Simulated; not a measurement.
# Hybrid functionals on random alloy of the zinc-blende GaP-InP line, x = 0.75 (64 atoms), part 2 of 4

Aim: see how levels and forces of random alloy of the zinc-blende GaP-InP line, x = 0.75 (64 atoms) change from semilocal to hybrid functionals, and at what cost.

Kohn-Sham DFT, PBE, PAW (set soft_2), plane waves.

The cell: 8 Ga, 32 P and 24 In. The host structure and its lattice constant were typed by rule, without a check against the phase diagram. Only the Γ point is sampled, in a cell whose shortest periodic width is 12 Å.

So far. Step 2 (Plane-wave single point): The r.m.s. force component of 0.47 eV/Å and the pressure of 0.79 GPa set the scale for the differences below.

### 3. Functional HSE06

HSE06 mixes in a quarter of exact exchange at short range, which counters self-interaction, at a higher cost.

This step: Kohn-Sham DFT, HSE06, PAW (set soft_2), plane waves.

Contents of input.yaml:

```yaml
crystal:
  lattice:
    - [11.695, 0.0, 0.0]
    - [0.0, 11.695, 0.0]
    - [0.0, 0.0, 11.695]
  atoms:
    [... the 64 atom lines of step 2 ...]
kpoints:
  mp_grid: { grid: [1, 1, 1] }
hamiltonian:
  xc: hse06
scf:
  occupations: { method: fixed }
output:
  forces: true
  stress: true
  populations: true
  dos:
    method: { smearing: { sigma: 0.08 } }
    de: 0.1
    projected: { site_lists: { Ga: [Ga], In: [In], P: [P] } }
  eigenvalues: true
```

The run is started by

```
> dft run input.yaml --threads 4 --pin off --max-ram 8192MiB --backend cpu --events-out ev --progress --plain --runs-dir out
```

Output:

```text
Warning: output.stress: scf.convergence.dr2_threshold = 1e-7 eV (the SCF's general default) is looser than the 1.6e-9 eV advised for a printed stress (1e-10 eV for each atom of the cell: 64, of which 16 are counted). What an SCF threshold leaves in a stress goes as its square root, and in the free energy as the threshold itself, and one threshold admits the most on a small cell: [...]
Warning: output.stress: scf.exx.energy_threshold = 1e-6 eV is looser than the 1.6e-7 eV advised for a stress under a hybrid functional (1e-8 eV for each atom of the cell: 64, of which 16 are counted). Every SCF of the exchange loop can meet its threshold on dr2 while the loop round them stops early: [...]
exact exchange: scf.exx.singularity resolves to wigner_seitz, which cuts the screened interaction at the faces of the exchange supercell's Wigner-Seitz cell, so that each pair interacts once, at the shortest of its separations (the periodic images that this leaves out come, [...]
[...]
davidson cushion auto → on  (no smearing: the cushion is to keep the highest requested band from converging to the state above it; pin scf.eigensolver.cushion to override)
Crystal: 64 atoms, lattice volume = 1599.561 Å³
Basis set: ecut = 420 eV, 31343 PW (Γ), exchange–correlation on 160×160×160 points (8 copies of the dense FFT grid, shifted against one another)
Bands: 352, of which v1, the nominal top of the filled ones, is band 288 counted from 1 (287 counted from 0)
Symmetry: 1 space group operations
[...]
k-points: 1
[...]
SCF iter   1: F=—  HF=-188805.105174 eV  |F-HF|=—  |Δ(HF+E_count)|=         —  Δρ=1.40e-3  dr2=2.65e-2  ethr=1.77e-3  ⟨swp⟩=13.0  Hψ=1802  notcnv=0
[...]
iter 6 solved again at ethr=2.72e-9 eV; its pass at ethr=7.36e-8 eV (dr2=1.57e-5 eV) is discarded
SCF iter   6: F=-188805.150842 eV  HF=-188805.150837 eV  |F-HF|=4.69e-6  |Δ(HF+E_count)|=   1.09e-5  Δρ=2.96e-5  dr2=1.56e-5  ethr=2.72e-9  ⟨swp⟩=5.0  Hψ=2079  notcnv=0
SCF 1 stopped early in 6 iterations: F = -188805.150842 eV  dr2 = 1.56e-5
[...]
Exchange kernel: α = 0.2500, screened, ω = 0.2079 Å⁻¹, Wigner–Seitz truncation, v(0) = 970.8172 eV·Å³, q-mesh 1×1×1, nearest image of the exchange supercell L = 11.70 Å, pair-density grid 54×54×54, without the augmentation charges, whose exchange is taken in its separable form (sized by the pseudopotential files, [...]
Frozen-core exchange: fock
SCF iter   1: F=—  HF=-188921.983484 eV  |F-HF|=—  |Δ(HF+E_count)|=         —  Δρ=7.50e-3  dr2=4.24e-1  ethr=2.71e-8  ⟨swp⟩=11.0  Hψ=2933  notcnv=0
[...]
SCF iter   7: F=—  HF=-188922.023258 eV  |F-HF|=—  |Δ(HF+E_count)|=   3.85e-3  Δρ=1.29e-4  dr2=1.54e-4  ethr=9.99e-9  ⟨swp⟩=7.0  Hψ=1578  notcnv=0
SCF iter   8: F=-188922.023183 eV  HF=-188922.023187 eV  |F-HF|=4.20e-6  |Δ(HF+E_count)|=   7.03e-5  Δρ=2.08e-5  dr2=1.14e-5  ethr=9.99e-9  ⟨swp⟩=4.0  Hψ=1038  notcnv=0
SCF 2 stopped early in 8 iterations: F = -188922.023183 eV  dr2 = 1.14e-5
  Residual-converged pass: ⟨swp⟩=4.0  Hψ=1014  notcnv=0  max |occ|·‖R‖ = 5.6e-6 eV (tolerance 6.7e-6 eV)  dr2=1.15e-5  dr2_onsite=1.05e-7  max |Δocc| = 0.0e0
hybrid outer 1: dexx = +2.269e-1 eV, tail = 3.60e-4 eV
[...]
Frozen-core exchange: fock
SCF iter   1: F=—  HF=-188922.017494 eV  |F-HF|=—  |Δ(HF+E_count)|=         —  Δρ=4.71e-5  dr2=4.17e-5  ethr=3.13e-7  ⟨swp⟩=4.0  Hψ=872  notcnv=0
[...]
SCF iter   6: F=—  HF=-188922.017499 eV  |F-HF|=—  |Δ(HF+E_count)|=   6.23e-9  Δρ=1.30e-6  dr2=3.56e-7  ethr=2.77e-11  ⟨swp⟩=6.0  Hψ=1070  notcnv=0
SCF iter   7: F=-188922.017499 eV  HF=-188922.017499 eV  |F-HF|=8.50e-9  |Δ(HF+E_count)|=   6.80e-8  Δρ=3.10e-7  dr2=1.14e-8  ethr=2.77e-11  ⟨swp⟩=5.0  Hψ=863  notcnv=0
SCF 3 converged in 7 iterations: F = -188922.017499 eV  dr2 = 1.14e-8
[...]
hybrid outer 2: dexx = +1.220e-5 eV, tail = 1.23e-7 eV, Δε = 3.10e-3 eV (about 7.37e-5 eV left of the loop's levels), ΔF = 3.93e-3 eV/Å (tail 4.07e-4)
[...]
Frozen-core exchange: fock
SCF iter   1: F=—  HF=-188922.017498 eV  |F-HF|=—  |Δ(HF+E_count)|=         —  Δρ=6.78e-7  dr2=1.82e-8  ethr=1.07e-10  ⟨swp⟩=10.0  Hψ=996  notcnv=0
[...]
SCF iter   2: F=-188922.017498 eV  HF=-188922.017498 eV  |F-HF|=1.25e-9  |Δ(HF+E_count)|=   2.91e-9  Δρ=2.12e-7  dr2=2.23e-9  ethr=2.89e-12  ⟨swp⟩=5.0  Hψ=1111  notcnv=0
SCF 4 converged in 2 iterations: F = -188922.017498 eV  dr2 = 2.23e-9
[...]
hybrid SCF converged: 3 outer / 17 inner (+6 warm-up), last move |dexx| = 3.38e-9 eV, tail = 4.69e-9 eV
Stability not checked: this state was not tested for a lower state beside it, because the functional holds exact exchange (a hybrid, or Hartree-Fock), whose exchange loop this test does not read (fock_operator; see scf.lower_state_search)
Free energy (F): -188922.017498 eV
Frozen-core exchange: fock
[...]
Internal energy: -188922.017498 eV  (E = F + TS)
E sigma→0 (E₀):  -188922.017498 eV
Fermi energy:    6.122056 eV
[...]
Σ components = -188922.017498   (vs F -188922.017498, Δ=-2.91e-11)
--- Forces (eV/Å), atoms counted from 1 ---
  atom   1  Ga    -0.25713390     0.16896330    -0.05798603
  atom   2  P      0.41661405    -0.28079644    -0.99324113
  atom   3  In    -0.39616966     0.25021414    -0.31770820
  atom   4  P      0.02566429    -0.12805312     0.49328580
[...]
atom  64  P      0.66640943     0.55719950    -0.68205488
  max |Σ_I F_I| component: 7.78e-6 eV/Å
--- Stress (GPa, compression-positive) ---
       -1.125375       0.085146      -0.019139
        0.085146      -1.063555       0.117836
       -0.019139       0.117836      -1.057356
  P = ⅓ Tr σ = -1.0821 GPa (-10.821 kbar)
--- Band table (eV) ---
[...]
--- Löwdin populations: 64 sites ---
  site symbol       q [e]
     0     Ga     12.8382
     1      P      5.2137
     2     In     12.6365
[...]
63      P      5.2700
  spilling = 0.002474 (of n_electrons = 576.000000)
```

Wall time 3.7 min (4 threads of INTEL XEON PLATINUM 8581C at 2.30GHz (Emerald Rapids), shared host); peak memory 4.7 GiB; 14 min of CPU time.

The program notes that the exchange threshold is loose for the stress and the SCF threshold is loose for the stress.

Forces differ from the reference by 18 meV/Å r.m.s., 3.8 % of their size; the pressure by -1.9 GPa and the gap by +0.83 eV. It took 3.7 min and 23 cycles; the reference's time can't be set against it, since the two runs asked for unlike analyses.

Read from the output:

| Quantity | Value |
| --- | --- |
| free energy | -188922.0175 eV |
| free energy per atom | -2951.9065 eV/atom |
| SCF cycles | 23 |
| pressure | -1.082 GPa |
| r.m.s. force component | 0.4875 eV/Å |
| longest force | 1.667 eV/Å |
| Fermi energy | 6.122 eV |
| gap (highest filled to lowest empty level) | 1.399 eV |
| spilling of the projection | 0.002474 |

Length of the force by element:

| element | coordination | atoms | mean length of the force (eV/Å) | spread | least | most |
| --- | --- | --- | --- | --- | --- | --- |
| Ga | all | 8 | 0.204 | 0.110 | 0.0483 | 0.354 |
| In | all | 24 | 0.345 | 0.175 | 0.0931 | 0.812 |
| P | all | 32 | 1.06 | 0.429 | 0.200 | 1.67 |

Löwdin charges by element (they lack the spilled electrons, 0.022 e an atom on average):

| element | coordination | atoms | mean charge (e) | spread | least | most |
| --- | --- | --- | --- | --- | --- | --- |
| Ga | all | 8 | 0.162 | 0.0017 | 0.160 | 0.165 |
| In | all | 24 | 0.364 | 0.0019 | 0.359 | 0.367 |
| P | all | 32 | -0.269 | 0.0425 | -0.327 | -0.206 |

Charge against the make-up of the first shell:

| In neighbours of P | atoms | mean charge (e) |
| --- | --- | --- |
| 2 | 10 | -0.215 |
| 3 | 12 | -0.27 |
| 4 | 10 | -0.322 |

Density of states as counts of states in windows of 1 eV (from the Fermi level), total and the larger projections:

| from (eV) | to (eV) | total | P p | In p | In s | P s | In d | Ga d |
| --- | --- | --- | --- | --- | --- | --- | --- | --- |
| -18 | -17 | 80.0 | 0.1 | 0.0 | 0.0 | 0.1 | 0.0 | 79.6 |
| -17 | -16 | 45.5 | 0.2 | 0.2 | 0.0 | 1.4 | 43.5 | 0.1 |
| -16 | -15 | 194.5 | 1.1 | 0.1 | 0.0 | 0.5 | 192.8 | 0.0 |
| -15 | -13 | 0.0 | 0.0 | 0.0 | 0.0 | 0.0 | 0.0 | 0.0 |
| -13 | -12 | 2.0 | 0.0 | 0.0 | 0.7 | 1.1 | 0.0 | 0.0 |
| -12 | -11 | 23.7 | 0.7 | 4.2 | 3.4 | 12.5 | 0.6 | 0.0 |
| -11 | -10 | 36.5 | 0.5 | 7.2 | 2.0 | 22.3 | 1.4 | 0.1 |
| -10 | -9 | 1.8 | 0.0 | 0.4 | 0.0 | 1.2 | 0.1 | 0.0 |
| -9 | -7 | 0.0 | 0.0 | 0.0 | 0.0 | 0.0 | 0.0 | 0.0 |
| -7 | -6 | 25.4 | 12.1 | 1.2 | 7.3 | 0.2 | 0.0 | 0.0 |
| -6 | -5 | 24.5 | 11.5 | 1.8 | 6.1 | 2.4 | 0.2 | 0.0 |
| -5 | -4 | 0.1 | 0.1 | 0.0 | 0.0 | 0.0 | 0.0 | 0.0 |
| -4 | -3 | 51.3 | 30.3 | 10.6 | 3.2 | 2.3 | 0.3 | 0.0 |
| -3 | -2 | 20.7 | 13.6 | 4.4 | 0.3 | 0.1 | 0.1 | 0.0 |
| -2 | -1 | 59.7 | 45.5 | 9.5 | 0.0 | 0.0 | 0.5 | 0.1 |
| -1 | 0 | 8.4 | 7.0 | 0.9 | 0.0 | 0.0 | 0.1 | 0.0 |
| 0 | 1 | 1.9 | 1.7 | 0.1 | 0.0 | 0.0 | 0.0 | 0.0 |
| 1 | 2 | 3.9 | 0.3 | 0.3 | 1.1 | 1.3 | 0.0 | 0.0 |
| 2 | 3 | 19.2 | 3.3 | 4.4 | 2.4 | 3.2 | 0.0 | 0.0 |
| 3 | 4 | 41.0 | 8.2 | 10.3 | 7.8 | 4.9 | 0.1 | 0.0 |
| 4 | 5 | 13.5 | 2.7 | 4.5 | 1.5 | 1.0 | 0.0 | 0.0 |

The curve was stored every 0.10 eV, coarse against its broadening of 0.08 eV, so these counts are rough.

With fixed occupations the program's Fermi level is the highest filled level; weight inside the gap is the broadening of levels at its edges.

The levels nearest the highest filled one (over half full), pooled over k-points and spins:

| level less the highest filled one (eV) | occupation |
| --- | --- |
| -1.02 | 2 |
| -1.00 | 2 |
| -1.00 | 2 |
| -0.0331 | 2 |
| -0.0292 | 2 |
| 0 | 2 |
| 1.40 | 0 |
| 1.97 | 0 |
| 2.07 | 0 |
| 2.09 | 0 |
| 2.20 | 0 |
| 2.36 | 0 |

### 4. Functional r2SCAN (500 eV)

The meta-GGA r2SCAN uses the kinetic energy density as well as the density and its gradient. Besides, the cutoff goes from 420 to 500 eV.

This step: Kohn-Sham DFT, r2SCAN, PAW (set soft_2), plane waves.

Edit input.yaml of step 3 so:

```diff
@@ -10,3 +10,3 @@
 hamiltonian:
-  xc: hse06
+  xc: r2scan
 scf:
```

Output:

```text
[...]
Crystal: 64 atoms, lattice volume = 1599.561 Å³
Basis set: ecut = 500 eV, 40651 PW (Γ), exchange–correlation on 360×360×360 points (64 copies of the dense FFT grid, shifted against one another)
Bands: 352, of which v1, the nominal top of the filled ones, is band 288 counted from 1 (287 counted from 0)
Symmetry: 1 space group operations
[...]
k-points: 1
[...]
SCF iter   1: F=—  HF=-189317.579055 eV  |F-HF|=—  |Δ(HF+E_count)|=         —  Δρ=7.40e-3  dr2=4.46e-1  dr2_τ=3.33e-1  ethr=1.77e-3  ⟨swp⟩=5.0  Hψ=1317  notcnv=0  defer=59
[...]
SCF iter   8: F=—  HF=-189317.925346 eV  |F-HF|=—  |Δ(HF+E_count)|=   4.76e-7  Δρ=2.07e-6  dr2=1.78e-7  dr2_τ=4.56e-9  ethr=1.88e-10  ⟨swp⟩=2.0  Hψ=581  notcnv=0  defer=62
SCF iter   9: F=-189317.925346 eV  HF=-189317.925346 eV  |F-HF|=1.90e-8  |Δ(HF+E_count)|=   5.41e-9  Δρ=7.84e-7  dr2=2.52e-8  dr2_τ=2.22e-10  ethr=1.74e-11  ⟨swp⟩=22.0  Hψ=2423  notcnv=0
SCF 1 converged in 9 iterations: F = -189317.925346 eV  dr2 = 2.52e-8
[...]
SCF converged after 9 iterations
Free energy (F): -189317.925346 eV
[...]
Internal energy: -189317.925346 eV  (E = F + TS)
E sigma→0 (E₀):  -189317.925346 eV
Fermi energy:    6.373828 eV
[...]
Σ components = -189317.925346   (vs F -189317.925346, Δ=0.00e0)
--- Forces (eV/Å), atoms counted from 1 ---
  atom   1  Ga    -0.23974420     0.16407765    -0.05682845
  atom   2  P      0.40777029    -0.27828719    -1.03210472
  atom   3  In    -0.38587206     0.24408050    -0.31351071
  atom   4  P      0.02613236    -0.12660170     0.48183768
[...]
atom  64  P      0.67711193     0.57300444    -0.69599623
  max |Σ_I F_I| component: 5.15e-6 eV/Å
--- Stress (GPa, compression-positive) ---
       -1.038996       0.084145      -0.016161
        0.084145      -0.975990       0.116779
       -0.016161       0.116779      -0.970173
  P = ⅓ Tr σ = -0.9951 GPa (-9.951 kbar)
--- Band table (eV) ---
[...]
--- Löwdin populations: 64 sites ---
  site symbol       q [e]
     0     Ga     12.8629
     1      P      5.1987
     2     In     12.6397
[...]
63      P      5.2603
  spilling = 0.002550 (of n_electrons = 576.000000)
```

Wall time 30 s (4 threads); peak memory 4.4 GiB; 1.9 min of CPU time.

Forces differ from the reference by 23 meV/Å r.m.s., 4.9 % of their size; the pressure by -1.8 GPa and the gap by +0.44 eV. It took 30 s and 9 cycles; the reference's time can't be set against it, since the two runs asked for unlike analyses.

### 5. Functional LDA

LDA has no gradient correction and tends to overbind.

This step: Kohn-Sham DFT, LDA, PAW (set soft_2), plane waves.

Edit input.yaml of step 4 so:

```diff
@@ -10,3 +10,3 @@
 hamiltonian:
-  xc: r2scan
+  xc: lda
 scf:
```

Output:

```text
[...]
Crystal: 64 atoms, lattice volume = 1599.561 Å³
Basis set: ecut = 420 eV, 31343 PW (Γ)
Bands: 352, of which v1, the nominal top of the filled ones, is band 288 counted from 1 (287 counted from 0)
Symmetry: 1 space group operations
[...]
k-points: 1
[...]
SCF iter   1: F=—  HF=-183866.389721 eV  |F-HF|=—  |Δ(HF+E_count)|=         —  Δρ=6.33e-3  dr2=5.07e-1  ethr=1.77e-3  ⟨swp⟩=6.0  Hψ=1318  notcnv=0  defer=61
[...]
SCF iter   8: F=—  HF=-183866.198034 eV  |F-HF|=—  |Δ(HF+E_count)|=   2.20e-7  Δρ=1.90e-6  dr2=1.99e-7  ethr=1.74e-10  ⟨swp⟩=3.0  Hψ=652  notcnv=0  defer=62
SCF iter   9: F=-183866.198034 eV  HF=-183866.198034 eV  |F-HF|=1.69e-9  |Δ(HF+E_count)|=   5.70e-9  Δρ=5.72e-7  dr2=9.07e-9  ethr=1.74e-11  ⟨swp⟩=21.0  Hψ=2443  notcnv=0
SCF 1 converged in 9 iterations: F = -183866.198034 eV  dr2 = 9.07e-9
[...]
SCF converged after 9 iterations
Free energy (F): -183866.198034 eV
[...]
Internal energy: -183866.198034 eV  (E = F + TS)
E sigma→0 (E₀):  -183866.198034 eV
Fermi energy:    6.314658 eV
[...]
Σ components = -183866.198034   (vs F -183866.198034, Δ=0.00e0)
--- Forces (eV/Å), atoms counted from 1 ---
  atom   1  Ga    -0.22995047     0.15199236    -0.04943385
  atom   2  P      0.37136664    -0.25737125    -0.88224925
  atom   3  In    -0.36325947     0.23002841    -0.28989824
  atom   4  P      0.02602389    -0.11427380     0.44573245
[...]
atom  64  P      0.58807064     0.49494723    -0.60727740
  max |Σ_I F_I| component: 1.98e-5 eV/Å
--- Stress (GPa, compression-positive) ---
       -3.598314       0.070973      -0.007981
        0.070973      -3.544860       0.101526
       -0.007981       0.101526      -3.539853
  P = ⅓ Tr σ = -3.5610 GPa (-35.610 kbar)
--- Band table (eV) ---
[...]
--- Löwdin populations: 64 sites ---
  site symbol       q [e]
     0     Ga     12.9323
     1      P      5.1210
     2     In     12.7346
[...]
63      P      5.1763
  spilling = 0.002309 (of n_electrons = 576.000000)
```

The job ended after 11 s (4 threads; peak memory 1.8 GiB).

Forces differ from the reference by 36 meV/Å r.m.s., 7.7 % of their size; the pressure by -4.4 GPa and the gap by -0.23 eV.

### 6. Functional PBE0

PBE0 mixes in a quarter of exact exchange at all ranges.

This step: Kohn-Sham DFT, PBE0, PAW (set soft_2), plane waves.

Edit input.yaml of step 5 so:

```diff
@@ -10,3 +10,3 @@
 hamiltonian:
-  xc: lda
+  xc: pbe0
 scf:
```

Output:

```text
[...]
Crystal: 64 atoms, lattice volume = 1599.561 Å³
Basis set: ecut = 420 eV, 31343 PW (Γ), exchange–correlation on 160×160×160 points (8 copies of the dense FFT grid, shifted against one another)
Bands: 352, of which v1, the nominal top of the filled ones, is band 288 counted from 1 (287 counted from 0)
Symmetry: 1 space group operations
[...]
k-points: 1
[...]
SCF iter   1: F=—  HF=-188805.115059 eV  |F-HF|=—  |Δ(HF+E_count)|=         —  Δρ=1.41e-3  dr2=2.69e-2  ethr=1.77e-3  ⟨swp⟩=13.0  Hψ=1801  notcnv=0
[...]
SCF iter   6: F=-188805.160665 eV  HF=-188805.160660 eV  |F-HF|=5.56e-6  |Δ(HF+E_count)|=   1.39e-5  Δρ=2.98e-5  dr2=1.54e-5  ethr=2.66e-9  ⟨swp⟩=5.0  Hψ=2085  notcnv=0
SCF 1 stopped early in 6 iterations: F = -188805.160665 eV  dr2 = 1.54e-5
[...]
Frozen-core exchange: fock
SCF iter   1: F=—  HF=-188911.109599 eV  |F-HF|=—  |Δ(HF+E_count)|=         —  Δρ=7.01e-3  dr2=3.65e-1  ethr=2.67e-8  ⟨swp⟩=11.0  Hψ=2935  notcnv=0
[...]
SCF iter   7: F=—  HF=-188911.268078 eV  |F-HF|=—  |Δ(HF+E_count)|=   7.19e-4  Δρ=4.41e-5  dr2=3.91e-4  ethr=2.67e-8  ⟨swp⟩=6.0  Hψ=1125  notcnv=0
SCF iter   8: F=-188911.268004 eV  HF=-188911.268016 eV  |F-HF|=1.23e-5  |Δ(HF+E_count)|=   6.16e-5  Δρ=1.03e-5  dr2=6.56e-5  ethr=2.67e-8  ⟨swp⟩=6.0  Hψ=911  notcnv=0
SCF 2 stopped early in 8 iterations: F = -188911.268004 eV  dr2 = 6.56e-5
[...]
hybrid outer 1: dexx = +3.326e-1 eV, tail = 4.64e-4 eV
Frozen-core exchange: fock
SCF iter   1: F=—  HF=-188911.262670 eV  |F-HF|=—  |Δ(HF+E_count)|=         —  Δρ=4.09e-5  dr2=4.59e-5  ethr=4.03e-7  ⟨swp⟩=4.0  Hψ=866  notcnv=0
[...]
SCF iter   6: F=—  HF=-188911.262685 eV  |F-HF|=—  |Δ(HF+E_count)|=   6.69e-8  Δρ=6.18e-7  dr2=5.71e-8  ethr=2.34e-11  ⟨swp⟩=5.0  Hψ=986  notcnv=0
SCF iter   7: F=-188911.262685 eV  HF=-188911.262685 eV  |F-HF|=9.31e-10  |Δ(HF+E_count)|=   9.66e-9  Δρ=2.63e-7  dr2=1.07e-8  ethr=7.90e-12  ⟨swp⟩=5.0  Hψ=847  notcnv=0
SCF 3 converged in 7 iterations: F = -188911.262685 eV  dr2 = 1.07e-8
[...]
Frozen-core exchange: fock
SCF iter   1: F=—  HF=-188911.262685 eV  |F-HF|=—  |Δ(HF+E_count)|=         —  Δρ=8.50e-7  dr2=1.84e-8  ethr=1.15e-10  ⟨swp⟩=10.0  Hψ=978  notcnv=0
[...]
SCF iter   2: F=-188911.262685 eV  HF=-188911.262685 eV  |F-HF|=8.15e-10  |Δ(HF+E_count)|=   3.11e-9  Δρ=2.14e-7  dr2=2.65e-9  ethr=2.74e-12  ⟨swp⟩=5.0  Hψ=1119  notcnv=0
SCF 4 converged in 2 iterations: F = -188911.262685 eV  dr2 = 2.65e-9
[...]
Free energy (F): -188911.262685 eV
Frozen-core exchange: fock
[...]
Internal energy: -188911.262685 eV  (E = F + TS)
E sigma→0 (E₀):  -188911.262685 eV
Fermi energy:    5.768679 eV
[...]
Σ components = -188911.262685   (vs F -188911.262685, Δ=0.00e0)
--- Forces (eV/Å), atoms counted from 1 ---
  atom   1  Ga    -0.25725432     0.16965456    -0.05814482
  atom   2  P      0.41852226    -0.28212031    -0.99868355
  atom   3  In    -0.39806591     0.25157983    -0.31896671
  atom   4  P      0.02605863    -0.12909609     0.49607964
[...]
atom  64  P      0.67088149     0.55972058    -0.68617457
  max |Σ_I F_I| component: 3.25e-5 eV/Å
--- Stress (GPa, compression-positive) ---
       -1.351071       0.085164      -0.018799
        0.085164      -1.288895       0.117857
       -0.018799       0.117857      -1.282654
  P = ⅓ Tr σ = -1.3075 GPa (-13.075 kbar)
--- Band table (eV) ---
[...]
--- Löwdin populations: 64 sites ---
  site symbol       q [e]
     0     Ga     12.8375
     1      P      5.2149
     2     In     12.6346
[...]
63      P      5.2717
  spilling = 0.002465 (of n_electrons = 576.000000)
```

Wall time 3.7 min (4 threads); peak memory 4.7 GiB.

Forces differ from the reference by 20 meV/Å r.m.s., 4.4 % of their size; the pressure by -2.1 GPa and the gap by +1.5 eV. It took 3.7 min and 23 cycles; the reference's time can't be set against it, since the two runs asked for unlike analyses.

[end of part 2 of 4]

[Logs are printed without paths, hosts, clocks, repeated set-up lines and the standing remarks that a program may print on its own settings, such as how far it seeks lower states.]

[Hosts, paths, dates, database ids (printed as entryN), source tags and the programs' standing remarks are cut or masked in the printed files.]
